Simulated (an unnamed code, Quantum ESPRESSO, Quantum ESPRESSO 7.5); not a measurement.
# 2H-MoOS, 1 layer against a metal electrode

Wanted: the capacitance of 2H-MoOS, 1 layer by the effective screening medium.

Main program and level: Quantum ESPRESSO 7.5; plane-wave DFT, PBE, GBRV ultrasoft pseudopotentials (geometry by the unnamed code with PAW datasets; geometry under PBE).

### 1. Starting point

The cell holds 3 atoms: 1 S, 1 Mo and 1 O. Its edges and angles: a = 3.004 Å, b = 3.004 Å, c = 18.862 Å, α = 90.0°, β = 90.0°, γ = 120.0°. It derives from MoOS. Vacuum lies along c.

This sheet is a model structure: its symmetry is held, and its stability is not tested here.

This run has no spin polarisation, although Mo can carry a moment. A spin-polarised state was not tried and may lie lower.

### 2. Geometry from the unnamed code

A relaxation in the unnamed code fixes the structure of this slab for the runs on it.

Contents of input.yaml:

```yaml
crystal:
  lattice:
    - [3.003852, 0.0, 0.0]
    - [-1.501926, 2.6014121412, 0.0]
    - [0.0, 0.0, 18.8618158924]
  atoms:
    - { symbol: S, position: [0.3333333333, 0.6666666667, 0.4241373177] }
    - { symbol: Mo, position: [0.0, 0.0, 0.5163357838] }
    - { symbol: O, position: [0.3333333333, 0.6666666667, 0.5758626823] }
kpoints:
  mp_grid: { grid: [12, 12, 1] }
hamiltonian:
  xc: pbe
scf:
  occupations: { method: fermi_dirac, width: 0.05 }
  convergence: { dr2_threshold: 1.0e-08 }
efield:
  axis: 3
  dipole_correction: true
  ramp_position: 0.97
  ramp_width: 0.04
relax:
  f_tol: 0.01
  cell: { fix: [c, alpha, beta] }
output:
  write_potential: true
  write_density: true
  volumetric_format: npy
```

On the command line:

```sh
> dft run input.yaml --threads 4 --pin off --max-ram 8192MiB --backend cpu --events-out ev --progress --plain --runs-dir out
```

Numbers of over 12 decimals in the logs are rounded to 6 here.

The log of the run:

```text
Warning: relax.cell: scf.convergence.dr2_threshold = 1e-8 eV is looser than the 3e-10 eV advised for a relaxation that steers and ends on the stress (1e-10 eV for each atom of the cell: 3). What an SCF threshold leaves in a stress goes as its square root, and in the free energy as the threshold itself, and one threshold admits the most on a small cell: [figures from the program's tests cut] Set scf.convergence.dr2_threshold to 3e-10 eV or tighter. The threshold is an SCF's pass mark: one that does not reach it within its budget of iterations ends unconverged, or closes short of it on a stop that the run arms, and scf.convergence.dr2_threshold's page says what that costs each kind of run
Engine: dft, aarch64-unknown-linux-gnu
Pseudopotentials: kind: paw
Pseudopotential: S, paw, valence charge 6, recommended cutoff 420 eV (normal), S.paw
Pseudopotential: Mo, paw, valence charge 14, recommended cutoff 420 eV (normal), Mo.paw
Pseudopotential: O, paw, valence charge 6, recommended cutoff 420 eV (normal), O.paw
Functional definition: PBE
  parameter kappa = 0.804
  parameter beta = 0.066725
  exchange = pbe_x(kappa = kappa, mu = beta*pi^2/3)
  correlation = pbe_c(beta = beta)
Crystal: 3 atoms, lattice volume = 147.391 Å³
Basis set: ecut = 420 eV, 2787 PW (Γ), exchange–correlation on 48×48×256 points (8 copies of the dense FFT grid, shifted against one another)
Bands: 17, of which v1, the nominal top of the filled ones, is band 13 counted from 1 (12 counted from 0)
Symmetry: 6 space group operations
Space group: P3m1 (ITA 156), of the structure as read, at distance tolerance 5.3e-5 Å
k-points: 19 of 144 (time reversal used)
Non-local potential: S, projectors of the file, l = 0: 2, l = 1: 2, l = 2: 2
Non-local potential: Mo, projectors of the file, l = 0: 3, l = 1: 2, l = 2: 2, l = 3: 1
Non-local potential: O, projectors of the file, l = 0: 2, l = 1: 2, l = 2: 1
PAW form: soft (Blöchl's): semilocal exchange-correlation on the pseudo side does not see the compensation charge
PAW one-centre angular grid: S, 110 points (default); XC on 64 Gauss nodes
PAW one-centre angular grid: Mo, 590 points (default); XC on 64 Gauss nodes
PAW one-centre angular grid: O, 110 points (default); XC on 64 Gauss nodes
Initial density: superposition of atomic densities (neutral atoms: chi_scale 0, normalization atom), corrected by the library's trained network
Initial wavefunctions: pseudopotential atomic-orbital guess
Functional: x = pbe(κ = 0.804, μ = 0.219515), c = pbe(β = 0.066725)
SCF iter   1: F=—  HF=-6426.845474 eV  |F-HF|=—  |Δ(HF+E_count)|=         —  Δρ=5.39e-3  dr2=3.33e-2  ethr=1.77e-3  p=-0.039 e·Å  D=-4.83e-2 V/Å  ΔV_dip=0.91 eV  dr2_dipole=1.58e-3  V_vac-E_F(+/−)=5.92/5.01 eV  ⟨swp⟩=10.0  Hψ=2443  notcnv=0
efield: sawtooth ramp at fractional position 0.9700 (set: `efield.ramp_position`, or a place that a band, a saddle search or an elastic batch's reference lends), width 0.0400; the density the first Hamiltonian is built on has a dipole p = -0.039 e·Å; the dipole correction subtracts the counter field D = -4.83e-2 V/Å, which shifts the + side's vacuum level by +0.91 eV against the − side's; the planar-averaged density in the ramp window peaks in size at 2.4e-5 e/Å³
preconditioner: auto → none  [insulator: Δε(μ)=1.005 eV  Ē_g=9.052 eV  σ=0.050 eV  W_gap=1.00  n_scr=12 (ndim 8)  ℏωp=13.0 eV  f_vac=0.681  D(μ)=0.00/eV (n_scr^D=0)  ε∞_Penn≈3.1]
SCF iter   2: F=—  HF=-6426.848043 eV  |F-HF|=—  |Δ(HF+E_count)|=   2.57e-3  Δρ=3.91e-3  dr2=4.86e-2  ethr=1.28e-4  p=-0.065 e·Å  D=-7.94e-2 V/Å  ΔV_dip=1.50 eV  dr2_dipole=2.13e-3  V_vac-E_F(+/−)=5.86/4.36 eV  ⟨swp⟩=3.3  Hψ=796  notcnv=0
SCF iter   3: F=—  HF=-6426.859710 eV  |F-HF|=—  |Δ(HF+E_count)|=   1.17e-2  Δρ=4.58e-3  dr2=1.63e-1  ethr=1.28e-4  p=-0.047 e·Å  D=-5.78e-2 V/Å  ΔV_dip=1.09 eV  dr2_dipole=3.07e-2  V_vac-E_F(+/−)=5.91/4.82 eV  ⟨swp⟩=3.1  Hψ=592  notcnv=0  recentre
SCF iter   4: F=—  HF=-6426.845377 eV  |F-HF|=—  |Δ(HF+E_count)|=   1.43e-2  Δρ=2.30e-3  dr2=2.06e-2  ethr=1.28e-4  p=-0.070 e·Å  D=-8.61e-2 V/Å  ΔV_dip=1.62 eV  dr2_dipole=3.09e-3  V_vac-E_F(+/−)=5.99/4.37 eV  ⟨swp⟩=3.0  Hψ=615  notcnv=0
SCF iter   5: F=—  HF=-6426.844511 eV  |F-HF|=—  |Δ(HF+E_count)|=   8.66e-4  Δρ=9.05e-4  dr2=5.10e-4  ethr=7.93e-5  p=-0.068 e·Å  D=-8.38e-2 V/Å  ΔV_dip=1.58 eV  dr2_dipole=1.64e-5  V_vac-E_F(+/−)=5.96/4.38 eV  ⟨swp⟩=1.6  Hψ=416  notcnv=0
SCF iter   6: F=—  HF=-6426.844827 eV  |F-HF|=—  |Δ(HF+E_count)|=   3.17e-4  Δρ=2.38e-4  dr2=4.56e-5  ethr=1.96e-6  p=-0.071 e·Å  D=-8.75e-2 V/Å  ΔV_dip=1.65 eV  dr2_dipole=2.93e-6  V_vac-E_F(+/−)=5.98/4.33 eV  ⟨swp⟩=2.8  Hψ=553  notcnv=0
SCF iter   7: F=—  HF=-6426.844872 eV  |F-HF|=—  |Δ(HF+E_count)|=   4.44e-5  Δρ=5.30e-5  dr2=1.52e-5  ethr=1.75e-7  p=-0.072 e·Å  D=-8.87e-2 V/Å  ΔV_dip=1.67 eV  dr2_dipole=4.88e-6  V_vac-E_F(+/−)=5.98/4.31 eV  ⟨swp⟩=2.2  Hψ=566  notcnv=0
SCF iter   8: F=—  HF=-6426.844873 eV  |F-HF|=—  |Δ(HF+E_count)|=   1.28e-6  Δρ=2.60e-5  dr2=1.68e-6  ethr=5.86e-8  p=-0.072 e·Å  D=-8.83e-2 V/Å  ΔV_dip=1.67 eV  dr2_dipole=5.04e-7  V_vac-E_F(+/−)=5.98/4.32 eV  ⟨swp⟩=2.1  Hψ=393  notcnv=0
SCF iter   9: F=—  HF=-6426.844949 eV  |F-HF|=—  |Δ(HF+E_count)|=   7.61e-5  Δρ=4.75e-6  dr2=4.76e-8  ethr=6.45e-9  p=-0.072 e·Å  D=-8.81e-2 V/Å  ΔV_dip=1.66 eV  dr2_dipole=1.43e-8  V_vac-E_F(+/−)=5.98/4.32 eV  ⟨swp⟩=2.5  Hψ=548  notcnv=0
SCF iter  10: F=-6426.844949 eV  HF=-6426.844949 eV  |F-HF|=1.79e-10  |Δ(HF+E_count)|=   5.99e-9  Δρ=1.21e-6  dr2=1.91e-9  ethr=3.85e-11  p=-0.072 e·Å  D=-8.80e-2 V/Å  ΔV_dip=1.66 eV  dr2_dipole=6.84e-12  V_vac-E_F(+/−)=5.98/4.32 eV  ⟨swp⟩=11.3  Hψ=2501  notcnv=0
SCF 1 converged in 10 iterations: F = -6426.844949 eV  dr2 = 1.91e-9
  greatest PAW one-centre occupation: 0.998 electrons in one spin orbital (limit 2), on the Mo atom at site 1 (counted from 0), in its partial waves of l = 0
relax step   1: F+E_penalty+E_count = -6426.84494917 eV  Δ(F+E_penalty+E_count) = +0.000e0 eV  max|allowed force component| = 2.048e0 eV/Å  Δτ_max = 0.0000 Å  P = -1.589 GPa  Ω = 147.391 Å³  fix = [c, alpha, beta]  reactions: c -3.103 GPa  (10 SCF iters, accepted)
Crystal: 3 atoms, lattice volume = 148.237 Å³
Basis set: ecut = 420 eV, 2811 PW (Γ), exchange–correlation on 48×48×256 points (8 copies of the dense FFT grid, shifted against one another)
Initial density: handed on by an earlier stage of this run
Initial wavefunctions: those handed on with the density
iter 1 solved again at ethr=8.68e-5 eV; its pass at ethr=3.10e-3 eV (dr2=2.26e-2 eV) is discarded
[...]
relax step   3: F+E_penalty+E_count = -6426.95320437 eV  Δ(F+E_penalty+E_count) = -1.740e-2 eV  max|allowed force component| = 1.422e-1 eV/Å  Δτ_max = 0.0399 Å  P = +0.001 GPa  Ω = 146.271 Å³  energy of the carried Pulay correction = +6.114e-4 eV  fix = [c, alpha, beta]  reactions: c -0.373 GPa  (9 SCF iters, accepted)
[...]
relax step   4: F+E_penalty+E_count = -6426.95417153 eV  Δ(F+E_penalty+E_count) = -9.672e-4 eV  max|allowed force component| = 3.363e-2 eV/Å  Δτ_max = 0.0088 Å  P = -0.045 GPa  Ω = 147.135 Å³  energy of the carried Pulay correction = +1.393e-4 eV  fix = [c, alpha, beta]  reactions: c -0.032 GPa  (8 SCF iters, accepted)
[...]
relax step   5: F+E_penalty+E_count = -6426.95428806 eV  Δ(F+E_penalty+E_count) = -1.165e-4 eV  max|allowed force component| = 1.307e-2 eV/Å  Δτ_max = 0.0005 Å  P = +0.027 GPa  Ω = 146.968 Å³  energy of the carried Pulay correction = +2.306e-4 eV  fix = [c, alpha, beta]  reactions: c +0.018 GPa  (6 SCF iters, accepted)
[...]
relax step   6: F+E_penalty+E_count = -6426.95426608 eV  Δ(F+E_penalty+E_count) = +2.198e-5 eV  max|allowed force component| = 1.667e-3 eV/Å  Δτ_max = 0.0002 Å  P = -0.000 GPa  Ω = 147.024 Å³  energy of the carried Pulay correction = +2.000e-4 eV  fix = [c, alpha, beta]  reactions: c -0.003 GPa  (6 SCF iters, accepted)
Initial wavefunctions: pseudopotential atomic-orbital guess (no wavefunctions were taken with the density)
iter 1 solved again at ethr=7.66e-7 eV; its pass at ethr=3.10e-3 eV (dr2=1.99e-4 eV) is discarded
SCF iter   1: F=—  HF=-6426.953925 eV  |F-HF|=—  |Δ(HF+E_count)|=         —  Δρ=1.05e-5  dr2=2.87e-8  ethr=7.66e-7  p=-0.076 e·Å  D=-9.36e-2 V/Å  ΔV_dip=1.77 eV  dr2_dipole=5.88e-12  V_vac-E_F(+/−)=6.15/4.38 eV  ⟨swp⟩=4.0  Hψ=3459  notcnv=0
efield: sawtooth ramp at fractional position 0.9700 (set: `efield.ramp_position`, or a place that a band, a saddle search or an elastic batch's reference lends), width 0.0400; the density the first Hamiltonian is built on has a dipole p = -0.076 e·Å; the dipole correction subtracts the counter field D = -9.36e-2 V/Å, which shifts the + side's vacuum level by +1.77 eV against the − side's; the planar-averaged density in the ramp window peaks in size at 3.6e-6 e/Å³
eigensolver tolerance schedule: the retry pair's looser diagonalisation over-reported the residual by 6934.17 of it (diagonalisation noise at an unbounded share of the residual, at the tolerance the schedule requests for it); recorded, not acted on — ethr = c·dr2/N_el stays at c = 1.0e-1
preconditioner: auto → none  [insulator: Δε(μ)=1.087 eV  Ē_g=9.250 eV  σ=0.050 eV  W_gap=1.00  n_scr=12 (ndim 8)  ℏωp=13.0 eV  f_vac=0.685  D(μ)=0.00/eV (n_scr^D=0)  ε∞_Penn≈3.0]
SCF iter   2: F=—  HF=-6426.954022 eV  |F-HF|=—  |Δ(HF+E_count)|=   9.64e-5  Δρ=6.49e-6  dr2=4.95e-8  ethr=1.10e-10  p=-0.076 e·Å  D=-9.36e-2 V/Å  ΔV_dip=1.76 eV  dr2_dipole=3.97e-9  V_vac-E_F(+/−)=6.15/4.38 eV  ⟨swp⟩=4.3  Hψ=942  notcnv=0
SCF iter   3: F=—  HF=-6426.954022 eV  |F-HF|=—  |Δ(HF+E_count)|=   1.35e-8  Δρ=5.64e-6  dr2=1.32e-7  ethr=1.10e-10  p=-0.076 e·Å  D=-9.36e-2 V/Å  ΔV_dip=1.77 eV  dr2_dipole=2.91e-8  V_vac-E_F(+/−)=6.15/4.38 eV  ⟨swp⟩=2.0  Hψ=494  notcnv=0  recentre
SCF iter   4: F=—  HF=-6426.954022 eV  |F-HF|=—  |Δ(HF+E_count)|=   1.07e-8  Δρ=2.95e-6  dr2=2.67e-8  ethr=1.10e-10  p=-0.076 e·Å  D=-9.36e-2 V/Å  ΔV_dip=1.76 eV  dr2_dipole=4.19e-9  V_vac-E_F(+/−)=6.15/4.38 eV  ⟨swp⟩=2.5  Hψ=514  notcnv=0
SCF iter   5: F=-6426.954022 eV  HF=-6426.954022 eV  |F-HF|=1.39e-9  |Δ(HF+E_count)|=  5.43e-10  Δρ=1.12e-6  dr2=1.92e-9  ethr=3.85e-11  p=-0.076 e·Å  D=-9.36e-2 V/Å  ΔV_dip=1.77 eV  dr2_dipole=1.10e-10  V_vac-E_F(+/−)=6.15/4.38 eV  ⟨swp⟩=11.0  Hψ=2643  notcnv=0
SCF 7 converged in 5 iterations: F = -6426.954022 eV  dr2 = 1.92e-9
relax step   7: F+E_penalty+E_count = -6426.95402157 eV  Δ(F+E_penalty+E_count) = +2.445e-4 eV  max|allowed force component| = 1.644e-3 eV/Å  Δτ_max = 0.0000 Å  P = -0.002 GPa  Ω = 147.024 Å³  fix = [c, alpha, beta]  reactions: c +0.000 GPa  stress off target by 3.64e-3 GPa on what of the cell is left free  SCF on the basis re-selected at this cell (its energy is not comparable with the rows above)  (5 SCF iters)
basis re-selected at this cell: Δ(F+E_penalty+E_count) = +2.445e-4 eV, ΔP = -0.002 GPa vs the last step (what re-selecting the basis moved, of the pressure what is left beyond the Pulay correction that the steps carried, after the strain that the cell walked since its last selection, with what the two solves' SCF thresholds leave and, on support functions, any second-order correction that the steps lacked; it is no m [...]
WARN: The output density's exchange-correlation potential varies sharply where the density is thin. Do not read a vacuum level from v_tot or v_xc, or from such a field of the output density. On a cell that repeats whose density bears no net charge and no dipole along the vacuum's axis use v_es (v_loc + v_h of the components); under efield.dipole_correction with no amplitude use v_es + v_field, which holds any externa [...]
SCF converged after 5 iterations
Free energy (F): -6426.954022 eV
Harris-Foulkes:  -6426.954022 eV  (|F-HF|=1.39e-9)
Internal energy: -6426.954021 eV  (E = F + TS)
E sigma→0 (E₀):  -6426.954021 eV
Entropy (-TS):   -0.000001 eV (-0.000 meV/atom)
Fermi energy:    -0.133112 eV
Dipole field:    D = -0.093563 V/Å  (p = -0.076020 e·Å, saw-weighted, corrected)
Work function:   Φ+ = 6.1462 eV   Φ− = 4.3814 eV
Levels:          The Fermi level and band energies are counted from a zero that moves with the ramp; work functions are not
--- Per-component energies (eV) ---
  E_band       = -476.984771
  E_kinetic    = 722.100751
  E_local      = -17370.942973  (includes V_loc(G=0)·N_el)
  E_nonlocal   = 217.783925
  E_hartree    = 8273.472547
  E_xc         = -354.472756
  E_vxc        = -410.736228  (∫ρ·V_xc dr)
  E_paw        = -3958.428918  (= ΣΔE_a)
  E_vpaw       = -182.976328  (= ΣTr[D̂ρ^β])
  E_aug_tail   = 0.002449  (compensation charges beyond the density's cutoff)
  E_efield     = 0.003556  (sawtooth field / dipole correction)
  E_vefield    = 0.835595  (∫n·V_field dr)
  E_ewald      = 6043.527397
  E_smearing   = -0.000001  (= −TS)
  E_closure    = -0.000000  (closes the sum)
  Σ components = -6426.954022   (vs F -6426.954022, Δ=0.00e0)
--- Forces (eV/Å), atoms counted from 1 ---
  atom   1  S      0.00000000    -0.00000000     0.00048711
  atom   2  Mo     0.00000000    -0.00000000    -0.00165222
  atom   3  O      0.00000000    -0.00000000     0.00114084
  max |Σ_I F_I| component: 2.43e-5 eV/Å
--- Stress (GPa, compression-positive) ---
       -0.003641       0.000000       0.000000
        0.000000      -0.003641      -0.000000
        0.000000      -0.000000       0.000075
  P = ⅓ Tr σ = -0.0024 GPa (-0.024 kbar)
--- Band table (eV; the first three rows and the last of 19) ---
  k-point 0: bands = [... 9 lower, -3.9018, -2.8758, -2.8758, -0.6664, 1.3738, 1.3738, 1.9634, 1.9634]
  k-point 1: bands = [... 9 lower, -3.9408, -3.0150, -2.9799, -0.7930, 1.3186, 1.4192, 1.7364, 2.0200]
  k-point 2: bands = [... 9 lower, -4.2932, -3.2058, -3.1688, -1.2145, 1.1231, 1.3733, 1.6373, 2.3179]
  k-point 18: bands = [... 9 lower, -5.4247, -4.4724, -3.6851, -1.7067, 0.4202, 2.1064, 2.6133, 3.3065]
--- Relaxed structure (6 steps of the walk, 6 accepted, 1 SCFs on fresh bases) ---
  F+E_penalty+E_count = -6426.95402157 eV   max|allowed force component| = 1.644e-3 eV/Å   (the final SCF, on the basis selected at the relaxed cell)
  cell:  # Å, volume = 147.0238 Å³
    - [3.000107, -1.385962200207316e-19, 0]
    - [-1.500053, 2.598169, 0]
    - [0, 0, 18.8618158924]
  atoms:
    - { symbol: S, position: [0.333333, 0.666667, 0.427581] }
    - { symbol: Mo, position: [-2.495149634101545e-18, -3.7007434155248937e-17, 0.513930] }
    - { symbol: O, position: [0.333333, 0.666667, 0.574825] }
```

Wall time 8.9 s (4 threads of Arm Neoverse V2, shared host); peak memory 0.42 GiB; 31 s of CPU time.

The steps of the relaxation:

```
step  energy less that of the first step (eV)  largest force component (eV/Å)  pressure (GPa)  volume (Å³)
   1                                   0.0000                          2.0482           -1.59       147.39
   2                                  -0.0909                          0.7864            0.60       148.24
   3                                  -0.1083                          0.1422            0.00       146.27
   4                                  -0.1092                          0.0336           -0.04       147.14
   5                                  -0.1093                          0.0131            0.03       146.97
   6                                  -0.1093                          0.0017            0.00       147.02
  7*                                  -0.1091                          0.0016            0.00       147.02
```

Relaxation steps marked * repeat the geometry before them on a plane-wave basis chosen anew for their cell, so energy and pressure can jump there.

Forces are held to the 6 operations that the run works with; a distortion that breaks them can't arise in this run.

```
cell as run  before  after  change
      a (Å)   3.004  3.000  -0.1 %
      b (Å)   3.004  3.000  -0.1 %
```

The atoms that moved most (Å, along periodic axes as changes of fractional coordinates times the final cell, across vacuum about the mean position):

```
atom     dx     dy      dz  length
  S1  0.000  0.000   0.065   0.065
 Mo2  0.000  0.000  -0.045   0.045
  O3  0.000  0.000  -0.020   0.020
```

The relaxed structure:

```cif
data_structure
_symmetry_space_group_name_H-M 'P 1'
_symmetry_Int_Tables_number 1
_cell_length_a 3.0001
_cell_length_b 3.0001
_cell_length_c 18.8618
_cell_angle_alpha 90.000
_cell_angle_beta 90.000
_cell_angle_gamma 120.000
_cell_volume 147.02
loop_
_atom_site_label
_atom_site_type_symbol
_atom_site_fract_x
_atom_site_fract_y
_atom_site_fract_z
_atom_site_occupancy
S1 S 0.33333 0.66667 0.42758 1
Mo2 Mo 0.00000 0.00000 0.51393 1
O3 O 0.33333 0.66667 0.57482 1
```

This step gave:

```
free energy                                                      : -6426.9540 eV
Fermi energy                                                     : -0.1331 eV
gap by band count                                                : 1.087 eV
symmetry operations                                              : 6
dipole along the normal                                          : -0.07602 e·Å
vacuum level at the upper face over a Fermi level inside the gap : 6.146 eV
vacuum level at the lower face over a Fermi level inside the gap : 4.381 eV
```

[end of part 1 of 5]

[Logs are printed without paths, hosts, clocks, repeated set-up lines and the standing remarks that a program may print on its own settings, such as how far it seeks lower states.]

[Hosts, paths, dates, database ids (printed as entryN), source tags and the programs' standing remarks are cut or masked in the printed files.]

[Maps of the electrostatic potential energy from the unnamed code leave out the sawtooth potential of an applied field or a dipole correction, so their vacuum need not be flat; planar profiles and work functions include it.]
